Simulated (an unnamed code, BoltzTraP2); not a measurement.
## Ba2SeO (invented, alpha-NaFeO2 type): band edges, effective masses and transport

How do electrons and holes move in Ba2SeO (invented, alpha-NaFeO2 type)? Find the band edges, their curvature and the transport coefficients against doping.

Method: DFT PBE, scalar-relativistic, plane waves, PAW, in the unnamed code.

## (1) The structure

It takes space group R-3m (No. 166, trigonal). The conventional cell has a = 4.299 Å, b = 4.299 Å, c = 21.062 Å, α = 90.00°, β = 90.00°, γ = 120.00°. Nearest to O lie 6 Ba at 3.04 Å. Se has 6 Ba at 3.04 Å nearest. Nearest to Ba lie 3 O at 3.04 Å and 3 Se at 3.04 Å. Farther neighbours and most contacts between anions are not listed.

## (2) A first look on a coarse mesh

A cheap first run: it tells metal from semiconductor and sets the mesh and the occupations of what follows.

Input file input.yaml:

```yaml
crystal:
  lattice:
    - [2.149605, 1.241075, 7.020579]
    - [-2.149605, 1.241075, 7.020579]
    - [0.0, -2.48215, 7.020579]
  atoms:
    - { symbol: O, position: [1.0, 0.0, 0.0] }
    - { symbol: Se, position: [0.5, 0.5, 0.5] }
    - { symbol: Ba, position: [0.25, 0.25, 0.25] }
    - { symbol: Ba, position: [0.75, 0.75, 0.75] }
kpoints:
  mp_grid: { grid: [6, 6, 6] }
hamiltonian:
  xc: pbe
scf:
  occupations: { method: gaussian, width: 0.1 }
output:
  forces: true
  stress: true
  eigenvalues: true
```

The run is started by

```sh
> dft run input.yaml --threads 2 --pin off --max-ram 5120MiB --backend cpu --events-out ev --progress --plain --runs-dir out
```

Numbers of over 12 decimals in the logs are rounded to 6 here.

The log of the run:

```text
basis.fft_grid_basis auto: the FFT boxes are laid along the combinations [[1, 0, -1], [0, 1, -1], [0, 0, 1]] of the cell's own vectors, 4.299, 4.299 and 7.446 Å long. The dense box has 30×30×50 points. Along the cell's own vectors, as sized, it would have 50×50×50, 2.78 times as many. Of the 12 symmetry operations that the crystal satisfies within crystal.symmetry.tolerance (time reversal apart; of a slab, those that [...]
Engine: dft, x86_64-unknown-linux-gnu
Pseudopotentials: kind: paw
Pseudopotential: O, paw, valence charge 6, recommended cutoff 420 eV (normal), O.paw
Pseudopotential: Se, paw, valence charge 16, recommended cutoff 420 eV (normal), Se.paw
Pseudopotential: Ba, paw, valence charge 10, recommended cutoff 420 eV (normal), Ba.paw
Functional definition: PBE
  parameter kappa = 0.804
  parameter beta = 0.066725
  exchange = pbe_x(kappa = kappa, mu = beta*pi^2/3)
  correlation = pbe_c(beta = beta)
Crystal: 4 atoms, lattice volume = 112.378 Å³
Basis set: ecut = 420 eV, 2171 PW (Γ), FFT grids on a1−a3, a2−a3, a3, exchange–correlation on 60×60×100 points (8 copies of the dense FFT grid, shifted against one another)
Bands: 26, of which v1, the nominal top of the filled ones, is band 21 counted from 1 (20 counted from 0)
Symmetry: 12 space group operations
Space group: R-3m (ITA 166), of the structure as read, at distance tolerance 4.8e-5 Å
k-points: 32 of 216
Non-local potential: O, projectors of the file, l = 0: 2, l = 1: 2, l = 2: 1
Non-local potential: Se, projectors of the file, l = 0: 2, l = 1: 2, l = 2: 3, l = 3: 1
Non-local potential: Ba, projectors of the file, l = 0: 3, l = 1: 2, l = 2: 2, l = 3: 2
PAW form: soft (Blöchl's): semilocal exchange-correlation on the pseudo side does not see the compensation charge
PAW one-centre angular grid: O, 110 points (default); XC on 64 Gauss nodes
PAW one-centre angular grid: Se, 590 points (default); XC on 64 Gauss nodes
PAW one-centre angular grid: Ba, 194 points (default); XC on 64 Gauss nodes
Initial density: superposition of atomic densities (neutral atoms: chi_scale 0, normalization atom), corrected by the library's trained network
Initial wavefunctions: pseudopotential atomic-orbital guess
Functional: x = pbe(κ = 0.804, μ = 0.219515), c = pbe(β = 0.066725)
SCF iter   1: F=—  HF=-17941.040492 eV  |F-HF|=—  |Δ(HF+E_count)|=         —  Δρ=1.44e-3  dr2=5.72e-3  ethr=1.77e-3  ⟨swp⟩=8.2  Hψ=4382  notcnv=0
preconditioner: auto → Resta (q_TF=auto, 2.316 Å⁻¹)  ε∞=3.6  [insulator: Δε(μ)=1.610 eV  Ē_g=11.555 eV  σ=0.100 eV  W_gap=1.00  n_scr=28 (ndim 8)  ℏωp=18.5 eV  f_vac=0.014  D(μ)=0.00/eV (n_scr^D=0)  ε∞_Penn≈3.6]
SCF iter   2: F=—  HF=-17941.038351 eV  |F-HF|=—  |Δ(HF+E_count)|=   2.14e-3  Δρ=1.03e-3  dr2=1.33e-3  ethr=1.36e-5  ⟨swp⟩=2.3  Hψ=1725  notcnv=0
SCF iter   3: F=—  HF=-17941.038288 eV  |F-HF|=—  |Δ(HF+E_count)|=   6.32e-5  Δρ=7.52e-4  dr2=6.81e-4  ethr=3.16e-6  ⟨swp⟩=2.0  Hψ=1334  notcnv=0
automatic band count: iteration 3 solves 25 bands in place of 26: the levels show a gap, and the empty bands left out lie too high to hold charge; the band table lists the bands solved (type scf.n_extra_bands for more)
SCF iter   4: F=—  HF=-17941.038217 eV  |F-HF|=—  |Δ(HF+E_count)|=   7.12e-5  Δρ=2.25e-4  dr2=6.24e-5  ethr=1.62e-6  ⟨swp⟩=2.0  Hψ=1067  notcnv=0
SCF iter   5: F=—  HF=-17941.038196 eV  |F-HF|=—  |Δ(HF+E_count)|=   2.09e-5  Δρ=7.27e-5  dr2=7.57e-6  ethr=1.49e-7  ⟨swp⟩=2.0  Hψ=1268  notcnv=0
SCF iter   6: F=—  HF=-17941.038200 eV  |F-HF|=—  |Δ(HF+E_count)|=   4.43e-6  Δρ=2.37e-5  dr2=8.65e-7  ethr=1.80e-8  ⟨swp⟩=2.0  Hψ=1472  notcnv=0
SCF iter   7: F=-17941.038201 eV  HF=-17941.038200 eV  |F-HF|=1.66e-7  |Δ(HF+E_count)|=   3.03e-7  Δρ=9.43e-6  dr2=8.69e-8  ethr=2.38e-10  ⟨swp⟩=5.3  Hψ=4363  notcnv=0
SCF 1 converged in 7 iterations: F = -17941.038201 eV  dr2 = 8.69e-8
  greatest PAW one-centre occupation: 1.000 electrons in one spin orbital (limit 2), on the Se atom at site 1 (counted from 0), in its partial waves of l = 2
SCF converged after 7 iterations
Free energy (F): -17941.038201 eV
Harris-Foulkes:  -17941.038200 eV  (|F-HF|=1.66e-7)
Internal energy: -17941.038201 eV  (E = F + TS)
E sigma→0 (E₀):  -17941.038201 eV
Fermi energy:    8.423055 eV
--- Per-component energies (eV) ---
  E_band       = -444.939846
  E_kinetic    = 635.022755
  E_local      = -3773.904464  (includes V_loc(G=0)·N_el)
  E_nonlocal   = -435.243575
  E_hartree    = 1741.667451
  E_xc         = -518.794645
  E_vxc        = -469.554422  (∫ρ·V_xc dr)
  E_paw        = -12518.767608  (= ΣΔE_a)
  E_vpaw       = 115.401467  (= ΣTr[D̂ρ^β])
  E_aug_tail   = 0.001753  (compensation charges beyond the density's cutoff)
  E_ewald      = -3071.019868
  E_smearing   = -0.000000  (= −TS)
  E_closure    = -0.000000  (closes the sum)
  Σ components = -17941.038201   (vs F -17941.038201, Δ=0.00e0)
--- Forces (eV/Å), atoms counted from 1 ---
  atom   1  O      0.00000000    -0.00000000    -0.00000000
  atom   2  Se     0.00000000     0.00000000     0.00000000
  atom   3  Ba     0.00000000    -0.00000000     2.88514599
  atom   4  Ba     0.00000000     0.00000000    -2.88514599
  max |Σ_I F_I| component: 1.05e-30 eV/Å
--- Stress (GPa, compression-positive) ---
        4.126121       0.000000      -0.000000
        0.000000       4.126121       0.000000
       -0.000000       0.000000       4.203375
  P = ⅓ Tr σ = 4.1519 GPa (41.519 kbar)
--- Band table (eV; the first three rows and the last of 32) ---
  k-point 0: bands = [... 17 lower, 6.0421, 7.6006, 7.6348, 7.6348, 10.7389, 11.1613, 11.2533, 11.2533]
  k-point 1: bands = [... 17 lower, 6.1149, 7.2903, 7.4747, 7.5449, 10.7619, 11.4005, 11.6754, 11.7935]
  k-point 2: bands = [... 17 lower, 6.2131, 7.2611, 7.4147, 7.4366, 10.2112, 11.6993, 12.3850, 12.5890]
  k-point 31: bands = [... 17 lower, 6.1734, 7.0392, 7.3732, 7.3732, 10.9041, 11.6991, 11.6991, 11.9233]
```

The job ended after 2.5 s (2 threads of Intel Xeon 6975P-C (Granite Rapids), shared host; peak memory 0.51 GiB).

Reading the cycles: dr2 is the Hartree energy of the density residual (eV), the measure of convergence; HF is the Harris–Foulkes estimate of the energy, which meets the free energy F at convergence.

Numbers from this step:

```
free energy                         : -17941.0382 eV
pressure                            : 4.152 GPa
energy per atom                     : -4485.2596 eV
volume per atom                     : 28.09 Å³
VBM k                               : 0, 0, 0
CBM k                               : 0, -0.5, -0.5
gap on the ground-state mesh        : 1.576 eV
direct gap on the ground-state mesh : 1.581 eV
```

Force by atom:

```tsv
atom	x (eV/Å)	y (eV/Å)	z (eV/Å)	size
O1	0.00	0.00	0.00	0.00
Se2	0.00	0.00	0.00	0.00
Ba3	0.00	0.00	2.89	2.89
Ba4	0.00	0.00	-2.89	2.89
```

The cell starts compressed (4.2 GPa), and the mesh shows a gap of 1.58 eV.

## (3) Rough relaxation

The start is far from rest, so a rough relaxation on the coarse mesh comes first.

Changes to input.yaml since step 2:

```diff
@@ -20 +20,6 @@
   eigenvalues: true
+relax:
+  adjacent_minimum: "off"
+  f_tol: 0.05
+  max_steps: 80
+  cell: { stress_tol: 0.5 }
```

The log of the run:

```text
[...]
Crystal: 4 atoms, lattice volume = 112.378 Å³
Basis set: ecut = 420 eV, 2171 PW (Γ), FFT grids on a1−a3, a2−a3, a3, exchange–correlation on 60×60×100 points (8 copies of the dense FFT grid, shifted against one another)
Bands: 26, of which v1, the nominal top of the filled ones, is band 21 counted from 1 (20 counted from 0)
Symmetry: 12 space group operations
[...]
k-points: 32 of 216
[...]
SCF iter   1: F=—  HF=-17941.040492 eV  |F-HF|=—  |Δ(HF+E_count)|=         —  Δρ=1.44e-3  dr2=5.72e-3  ethr=1.77e-3  ⟨swp⟩=8.2  Hψ=4382  notcnv=0
[...]
SCF iter   7: F=-17941.038201 eV  HF=-17941.038200 eV  |F-HF|=1.65e-7  |Δ(HF+E_count)|=   3.06e-7  Δρ=9.43e-6  dr2=8.71e-8  ethr=2.38e-10  ⟨swp⟩=9.1  Hψ=4901  notcnv=0
SCF 1 converged in 7 iterations: F = -17941.038201 eV  dr2 = 8.71e-8
[...]
relax step   1: F+E_penalty+E_count = -17941.03820065 eV  Δ(F+E_penalty+E_count) = +0.000e0 eV  max|allowed force component| = 2.885e0 eV/Å  Δτ_max = 0.0000 Å  P = +4.152 GPa  Ω = 112.378 Å³  (7 SCF iters, dr2 threshold 1.00e-7 eV, accepted)
Crystal: 4 atoms, lattice volume = 114.713 Å³
Basis set: ecut = 420 eV, 2243 PW (Γ), FFT grids on a1−a3, a2−a3, a3, exchange–correlation on 60×60×100 points (8 copies of the dense FFT grid, shifted against one another)
[...]
iter 1 solved again at ethr=9.43e-4 eV; its pass at ethr=3.10e-3 eV (dr2=3.96e-1 eV) is discarded
[...]
SCF iter   7: F=-17941.780646 eV  HF=-17941.780645 eV  |F-HF|=2.67e-7  |Δ(HF+E_count)|=   8.40e-6  Δρ=1.42e-5  dr2=3.02e-7  ethr=9.52e-10  ⟨swp⟩=10.2  Hψ=5187  notcnv=0
SCF 2 converged in 7 iterations: F = -17941.780646 eV  dr2 = 3.02e-7
relax step   2: F+E_penalty+E_count = -17941.78064555 eV  Δ(F+E_penalty+E_count) = -7.424e-1 eV  max|allowed force component| = 7.528e-1 eV/Å  Δτ_max = 0.1982 Å  P = +0.195 GPa  Ω = 114.713 Å³  energy of the carried Pulay correction = -1.642e-3 eV  (7 SCF iters, dr2 threshold 4.00e-7 eV, accepted)
Crystal: 4 atoms, lattice volume = 114.059 Å³
Basis set: ecut = 420 eV, 2209 PW (Γ), FFT grids on a1−a3, a2−a3, a3, exchange–correlation on 60×60×100 points (8 copies of the dense FFT grid, shifted against one another)
[...]
SCF iter   7: F=-17941.845848 eV  HF=-17941.845848 eV  |F-HF|=1.09e-8  |Δ(HF+E_count)|=   5.81e-7  Δρ=5.65e-6  dr2=8.12e-8  ethr=9.52e-10  ⟨swp⟩=6.9  Hψ=4307  notcnv=0
SCF 3 converged in 7 iterations: F = -17941.845848 eV  dr2 = 8.12e-8
relax step   3: F+E_penalty+E_count = -17941.84584823 eV  Δ(F+E_penalty+E_count) = -6.520e-2 eV  max|allowed force component| = 5.569e-2 eV/Å  Δτ_max = 0.0801 Å  P = -0.255 GPa  Ω = 114.059 Å³  energy of the carried Pulay correction = -1.185e-3 eV  (7 SCF iters, dr2 threshold 4.00e-7 eV, accepted)
[...]
relax step   4: F+E_penalty+E_count = -17941.84816849 eV  Δ(F+E_penalty+E_count) = -2.320e-3 eV  max|allowed force component| = 1.124e-2 eV/Å  Δτ_max = 0.0051 Å  P = -0.110 GPa  Ω = 113.846 Å³  energy of the carried Pulay correction = -1.036e-3 eV  (6 SCF iters, dr2 threshold 4.00e-7 eV, accepted)
Basis set: ecut = 420 eV, 2207 PW (Γ), FFT grids on a1−a3, a2−a3, a3, exchange–correlation on 60×60×108 points (8 copies of the dense FFT grid, shifted against one another)
[...]
SCF iter   5: F=-17941.849543 eV  HF=-17941.849543 eV  |F-HF|=2.78e-9  |Δ(HF+E_count)|=   2.75e-7  Δρ=1.07e-6  dr2=1.32e-9  ethr=9.52e-12  ⟨swp⟩=6.4  Hψ=3684  notcnv=0
SCF 5 converged in 5 iterations: F = -17941.849543 eV  dr2 = 1.32e-9
relax step   5: F+E_penalty+E_count = -17941.84954327 eV  Δ(F+E_penalty+E_count) = -1.375e-3 eV  max|allowed force component| = 1.123e-2 eV/Å  Δτ_max = 0.0000 Å  P = -0.093 GPa  Ω = 113.846 Å³  stress off target by 2.23e-1 GPa  SCF on the basis re-selected at this cell (its energy is not comparable with the rows above)  (5 SCF iters)
basis re-selected at this cell: Δ(F+E_penalty+E_count) = -1.375e-3 eV, ΔP = +0.018 GPa vs the last step (what re-selecting the basis moved, of the pressure what is left beyond the Pulay correction that the steps carried, after the strain that the cell walked since its last selection, with what the two solves' SCF thresholds leave and, on support functions, any second-order correction that the steps lacked; it is no measure of the basis error at this ecutwfc). The dense FFT grid was sized anew with the basis: this SCF ran on 30×30×54 points, the steps before it on 30×30×50, so part of this shift can come from that change (see relax.cell in the input reference). [rest of the remark cut]
SCF converged after 5 iterations
Free energy (F): -17941.849543 eV
[...]
Internal energy: -17941.849543 eV  (E = F + TS)
E sigma→0 (E₀):  -17941.849543 eV
Fermi energy:    8.420243 eV
[...]
--- Forces (eV/Å), atoms counted from 1 ---
  atom   1  O      0.00000000     0.00000000     0.00000000
  atom   2  Se    -0.00000000     0.00000000     0.00000000
  atom   3  Ba     0.00000000    -0.00000000     0.01123106
  atom   4  Ba    -0.00000000     0.00000000    -0.01123106
  max |Σ_I F_I| component: 3.47e-18 eV/Å
--- Stress (GPa, compression-positive) ---
       -0.027648       0.000000      -0.000000
        0.000000      -0.027648       0.000000
       -0.000000       0.000000      -0.222806
  P = ⅓ Tr σ = -0.0927 GPa (-0.927 kbar)
--- Band table (eV; the first three rows and the last of 32) ---
  k-point 0: bands = [... 17 lower, 6.0703, 7.0637, 7.5295, 7.5295, 10.3323, 11.3368, 11.3368, 11.3763, ... 1 higher]
  k-point 1: bands = [... 17 lower, 6.2590, 6.7219, 6.9917, 7.3802, 10.7276, 11.0265, 11.8846, 11.9163, ... 1 higher]
  k-point 2: bands = [... 17 lower, 6.3249, 6.6228, 6.8195, 7.1485, 10.3590, 11.0493, 11.9494, 12.8131, ... 1 higher]
  k-point 31: bands = [... 17 lower, 6.1967, 6.1967, 7.2885, 7.2885, 10.4636, 11.8809, 11.8809, 12.1819, ... 1 higher]
--- Relaxed structure (4 steps of the walk, 4 accepted, 1 SCFs on fresh bases) ---
  F+E_penalty+E_count = -17941.84954327 eV   max|allowed force component| = 1.123e-2 eV/Å   (the final SCF, on the basis selected at the relaxed cell)
  cell:  # Å, volume = 113.8459 Å³
    - [2.139352, 1.235155, 7.180628]
    - [-2.139352, 1.235155, 7.180628]
    - [0, -2.470311, 7.180628]
  atoms:
    - { symbol: O, position: [1.000000, 0.0, 5.551115123125783e-17] }
    - { symbol: Se, position: [0.500000, 0.500000, 0.500000] }
    - { symbol: Ba, position: [0.262971, 0.262971, 0.262971] }
    - { symbol: Ba, position: [0.737029, 0.737029, 0.737029] }
```

Run time: 8.4 s. Hardware: 2 threads; peak memory 0.53 GiB.

Step by step:

```tsv
step	energy less that of the first step (eV)	largest force component (eV/Å)	pressure (GPa)	volume (Å³)
1	0.0000	2.8851	4.15	112.38
2	-0.7424	0.7528	0.20	114.71
3	-0.8076	0.0557	-0.25	114.06
4	-0.8100	0.0112	-0.11	113.85
5*	-0.8113	0.0112	-0.09	113.85
```

Relaxation steps marked * repeat the geometry before them on a plane-wave basis chosen anew for their cell, so energy and pressure can jump there.

Forces are held to the 12 operations that the run works with; a distortion that breaks them can't arise in this run.

```tsv
conventional cell, symmetrised	before	after	change
a (Å)	4.299	4.279	-0.5 %
b (Å)	4.299	4.279	-0.5 %
c (Å)	21.062	21.542	+2.3 %
volume (Å³/atom)	28.09	28.46	+1.3 %
```

The atoms that moved most (Å, as changes of fractional coordinates times the final cell):

```tsv
atom	dx	dy	dz	length
Ba4	0.000	0.000	-0.279	0.279
Ba3	0.000	0.000	0.279	0.279
```

Final coordinates:

```xyz
4
Lattice="2.1394 1.2352 7.1806 -2.1394 1.2352 7.1806 0.0000 -2.4703 7.1806" Properties=species:S:1:pos:R:3 pbc="T T T"
O     2.1394    1.2352    7.1806
Se    0.0000    0.0000   10.7709
Ba    0.0000    0.0000    5.6649
Ba    0.0000    0.0000   15.8770
```

Numbers from this step:

```yaml
free_energy: -17941.8495 eV
pressure: -0.09270 GPa
energy_per_atom: -4485.4624 eV
volume_per_atom: 28.46 Å³
gap_on_the_ground_state_mesh: 1.784 eV
direct_gap_on_the_ground_state_mesh: 2.012 eV
```

The relaxation ends with a largest force component of 0.011 eV/Å and a pressure of -0.09 GPa.

## (4) Relaxation

Gaps and masses hang on the geometry, which is therefore relaxed at this level first.

Input file input.yaml:

```yaml
crystal:
  lattice:
    - [2.1393519054, 1.2351553985, 7.1806275971]
    - [-2.1393519054, 1.2351553985, 7.1806275971]
    - [0.0, -2.4703107969, 7.1806275971]
  atoms:
    - { symbol: O, position: [1.0, 0.0, 0.0] }
    - { symbol: Se, position: [0.5, 0.5, 0.5] }
    - { symbol: Ba, position: [0.2629707461, 0.2629707461, 0.2629707461] }
    - { symbol: Ba, position: [0.7370292539, 0.7370292539, 0.7370292539] }
kpoints:
  mp_grid: { grid: [9, 9, 9] }
hamiltonian:
  xc: pbe
scf:
  occupations: { method: gaussian, width: 0.02 }
output:
  forces: true
  stress: true
  eigenvalues: true
relax:
  adjacent_minimum: "off"
  f_tol: 0.005
  max_steps: 80
  cell: { stress_tol: 0.05 }
```

The log of the run:

```text
[...]
Crystal: 4 atoms, lattice volume = 113.846 Å³
Basis set: ecut = 420 eV, 2207 PW (Γ), FFT grids on a1−a3, a2−a3, a3, exchange–correlation on 60×60×108 points (8 copies of the dense FFT grid, shifted against one another)
Bands: 26, of which v1, the nominal top of the filled ones, is band 21 counted from 1 (20 counted from 0)
Symmetry: 12 space group operations
[...]
--- Relaxed structure (4 steps of the walk, 3 accepted, 1 SCFs on fresh bases) ---
[...]
cell:  # Å, volume = 113.6097 Å³
    - [2.140586, 1.235868, 7.157470]
    - [-2.140586, 1.235868, 7.157470]
    - [0, -2.471735, 7.157470]
  atoms:
    - { symbol: O, position: [1.0, 5.551115123125783e-17, 0.0] }
    - { symbol: Se, position: [0.5, 0.5, 0.5] }
    - { symbol: Ba, position: [0.263099, 0.263099, 0.263099] }
    - { symbol: Ba, position: [0.736901, 0.736901, 0.736901] }
[key lines of the parts left out:]
SCF converged after 5 iterations
Free energy (F): -17941.850243 eV
Fermi energy:    8.457233 eV
P = ⅓ Tr σ = -0.0051 GPa (-0.051 kbar)
```

Run time: 20 s. Hardware: 2 threads; peak memory 0.64 GiB.

Relaxation path:

```tsv
step	energy less that of the first step (eV)	largest force component (eV/Å)	pressure (GPa)	volume (Å³)
1	0.0000	0.0116	-0.09	113.85
2	0.0000	0.0646	0.08	113.31
3	-0.0004	0.0062	0.01	113.59
4	-0.0004	0.0031	0.00	113.61
5*	-0.0003	0.0031	-0.01	113.61
```

Relaxation steps marked * repeat the geometry before them on a plane-wave basis chosen anew for their cell, so energy and pressure can jump there. Relaxation step 2 was tried and not accepted.

The run keeps the 12 symmetry operations that it works with, so distortions that break them were not tested.

```tsv
conventional cell, symmetrised	before	after	change
a (Å)	4.279	4.281	+0.1 %
b (Å)	4.279	4.281	+0.1 %
c (Å)	21.542	21.472	-0.3 %
volume (Å³/atom)	28.46	28.40	-0.2 %
```

This step gave:

| Quantity | Value |
| --- | --- |
| free energy | -17941.8502 eV |
| pressure | -0.005118 GPa |
| energy per atom | -4485.4626 eV |
| volume per atom | 28.40 Å³ |
| CBM k | 0.1111, -0.4444, -0.4444 |
| gap on the ground-state mesh | 1.823 eV |
| direct gap on the ground-state mesh | 2.050 eV |

The cell shrank by 0.2 % in volume.

## (5) Tight relaxation

The runs that follow take small differences, which need a base closer to rest than an ordinary relaxation gives.

Input file input.yaml:

```yaml
crystal:
  lattice:
    - [2.1405855767, 1.2358676589, 7.1574698824]
    - [-2.1405855767, 1.2358676589, 7.1574698824]
    - [0.0, -2.4717353178, 7.1574698824]
  atoms:
    - { symbol: O, position: [1.0, 0.0, 0.0] }
    - { symbol: Se, position: [0.5, 0.5, 0.5] }
    - { symbol: Ba, position: [0.263099385, 0.263099385, 0.263099385] }
    - { symbol: Ba, position: [0.736900615, 0.736900615, 0.736900615] }
kpoints:
  mp_grid: { grid: [9, 9, 9] }
hamiltonian:
  xc: pbe
scf:
  occupations: { method: fixed }
output:
  forces: true
  stress: true
  eigenvalues: true
relax:
  adjacent_minimum: "off"
  f_tol: 0.001
  max_steps: 60
  cell: { stress_tol: 0.01 }
```

The log of the run:

```text
[...]
Crystal: 4 atoms, lattice volume = 113.610 Å³
Basis set: ecut = 420 eV, 2201 PW (Γ), FFT grids on a1−a3, a2−a3, a3, exchange–correlation on 60×60×108 points (8 copies of the dense FFT grid, shifted against one another)
Bands: 26, of which v1, the nominal top of the filled ones, is band 21 counted from 1 (20 counted from 0)
Symmetry: 12 space group operations
[...]
cell:  # Å, volume = 113.6070 Å³
    - [2.140677, 1.235921, 7.156687]
    - [-2.140677, 1.235921, 7.156687]
    - [0, -2.471841, 7.156687]
  atoms:
    - { symbol: O, position: [1.000000, -1.1102230246251565e-16, -5.551115123125783e-17] }
    - { symbol: Se, position: [0.500000, 0.500000, 0.500000] }
    - { symbol: Ba, position: [0.263085, 0.263085, 0.263085] }
    - { symbol: Ba, position: [0.736915, 0.736915, 0.736915] }
[key lines of the parts left out:]
SCF converged after 9 iterations
Free energy (F): -17941.850248 eV
Fermi energy:    7.544706 eV
P = ⅓ Tr σ = -0.0016 GPa (-0.016 kbar)
```

It took 18 s on 2 threads; peak memory 0.62 GiB; 35 s of CPU time.

Little changed from the start: no atom moved by 0.005 Å and no cell edge by 0.1 %.

Numbers from this step:

```yaml
pressure: -0.001617 GPa
gap_on_the_ground_state_mesh: 1.824 eV
direct_gap_on_the_ground_state_mesh: 2.051 eV
```

[end of part 1 of 3]

[Launcher and loader lines and one remark on files are left out of these logs.]

[Logs are printed without paths, hosts, clocks, repeated set-up lines and the standing remarks that a program may print on its own settings, such as how far it seeks lower states.]

[Hosts, paths, dates, database ids (printed as entryN), source tags and the programs' standing remarks are cut or masked in the printed files.]
